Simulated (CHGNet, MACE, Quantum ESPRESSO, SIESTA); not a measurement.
**How strongly do the parts of twisted fluorographene bilayer, 38.21° (56 atoms) bind? Programs compared**

Aim: the interaction energy between the parts of twisted fluorographene bilayer, 38.21° (56 atoms) at a plane-wave level, and what other programs and methods make of it.

The results are calculated values.

## Step 1: Set-up

The cell holds 56 atoms (28 C and 28 F), with edges of 6.88, 6.88 and 25.14 Å. Recipe: fluorographene (a = 2.6 Å) under fluorographene (a = 2.6 Å), bilayer, commensurate cell of 7 unit cells a layer, twist 38.21 deg; facing planes 2.66 Å apart; 16 Å of vacuum; layers as built, displaced by a Gaussian of 0.01 Å. Regions: layer 1, 28 atoms; layer 2, 28 atoms.

## Step 2: The reference input

Quantum ESPRESSO 7.5: Kohn-Sham DFT, PBE+D3(BJ), PseudoDojo 0.4.1 standard norm-conserving pseudopotentials, plane waves. Its input, pw.in, for the unchanged cell:

```
&control
  calculation = 'scf'
  pseudo_dir = './pseudo'
  outdir = './tmp'
  disk_io = 'none'
  tprnfor = .true.
/
&system
  ibrav = 0
  nat = 56
  ntyp = 2
  ecutwfc = 90
  ecutrho = 360
  nosym = .true.
  occupations = 'smearing'
  smearing = 'fd'
  degauss = 0.003675
  vdw_corr = 'dft-d3'
  dftd3_version = 4
  dftd3_threebody = .false.
/
&electrons
  conv_thr = 2.8e-07
  electron_maxstep = 100
  mixing_beta = 0.4
  mixing_mode = 'local-TF'
  diagonalization = 'david'
/
ATOMIC_SPECIES
C 12.011 C.upf
F 18.998 F.upf
CELL_PARAMETERS angstrom
6.87900 0.00000 0.00000
-3.43950 5.95739 0.00000
0.00000 0.00000 25.14000
ATOMIC_POSITIONS crystal
C 0.18952 0.23929 0.39234
C 0.23778 0.04609 0.37184
F 0.19172 0.23981 0.44673
F 0.23790 0.04594 0.31784
[... 50 atom lines left out ...]
F 0.47381 0.18252 0.68180
F 0.52294 0.41981 0.55349
K_POINTS automatic
2 2 1 0 0 0
```

```console
$ OMP_NUM_THREADS=1 mpirun -np 4 pw.x -in pw.in -nk 2 > output.txt
```

The job ended after 25 min (4 MPI ranks of Arm Neoverse V1, shared host; peak memory 7.1 GiB; 1.7 h of CPU time).

It converged with an r.m.s. force component of 0.37 eV/Å.

## Step 3: Programs and settings

Every level solves the same cells as single points. CPU time is summed over a level's finished runs, on a host shared with the other runs, so it is rough; the force column is the median over cells of the r.m.s. difference of force components from the reference.

| level | basis or training data | k-points | runs finished | CPU time | peak memory (GiB) | force difference (meV/Å) |
| --- | --- | --- | --- | --- | --- | --- |
| QE, PBE+D3(BJ) | plane waves, 90/360 Ry | 2×2×1 | 3 of 3 | 2.8 h | 7.1 | reference |
| CHGNet 0.3.0 | trained on PBE(+U) plane-wave data | - | 3 of 3 | - | - | 387 |
| MACE MP-0b3 medium | trained on PBE(+U) plane-wave data | - | 3 of 3 | - | - | 308 |

The reference's own r.m.s. force component runs from 314 to 423 meV/Å over these cells.

## Step 4: Interaction energy

Whole cell less its two parts, each frozen at its place in the whole and solved in the same cell at the same level, so that each level's energy zero cancels. The face is 40.98 Å²; the nearest atoms of the two parts stand 2.67 Å apart.

```csv
level,interaction (eV),per area (meV/Å²),with counterpoise (meV/Å²),pairwise dispersion term (meV/Å²),the rest (meV/Å²),"net force on the upper part, outwards (eV/Å)"
"QE, PBE+D3(BJ)",-0.339,-8.3,-,-9.2,0.9,0.16
CHGNet 0.3.0,0.098,2.4,-,-,-,0.32
MACE MP-0b3 medium,-1.608,-39.2,-,-,-,-1.01
```

The rest is the uncorrected interaction less the dispersion term. Worked for the reference: -23358.8383 eV for the whole, less -11679.2829 and -11679.2161 eV for the parts, leaves -0.3393 eV; over 40.98 Å² that is -8.3 meV/Å², or -0.13 J/m².

## Step 5: Outcome

With plane waves (PBE+D3(BJ)) the parts bind by 8.3 meV/Å² at this geometry: the dispersion term gives -9.2 and the rest 0.9 meV/Å². The reference's net force on the upper part is 0.16 eV/Å away from the lower one, so its minimum lies at another spacing. The net force on the upper part has the other sign in MACE MP-0b3 medium.

The learned potentials give 2.4 (CHGNet 0.3.0) and -39.2 (MACE MP-0b3 medium) meV/Å². They carry no dispersion term, so the fair yardstick is the reference without it, 0.9 meV/Å². MACE MP-0b3 medium lies over 10 meV/Å² from it.

**Limits.** The parts are frozen, so their deformation isn't counted. The parts also feel their periodic images across the vacuum, and no dipole correction is made. No level relaxed the geometry, so these aren't equilibrium binding energies. The cell is under 6 Å thick along two periodic directions, so every atom has periodic images of itself close by, which move with it. The reference isn't exact: its cutoffs and mesh weren't converged further here. The learned potentials mimic data converged in k, so the sampling error of the reference's coarse mesh counts against them here, while programs on the same mesh share it. Where levels are smeared, the DFT runs use Fermi–Dirac occupations at 580 K (0.05 eV), and energies are free energies.

[Logs are printed without paths, hosts, clocks, repeated set-up lines and the standing remarks that a program may print on its own settings, such as how far it seeks lower states.]

[Hosts, paths, dates, database ids (printed as entryN), source tags and the programs' standing remarks are cut or masked in the printed files.]
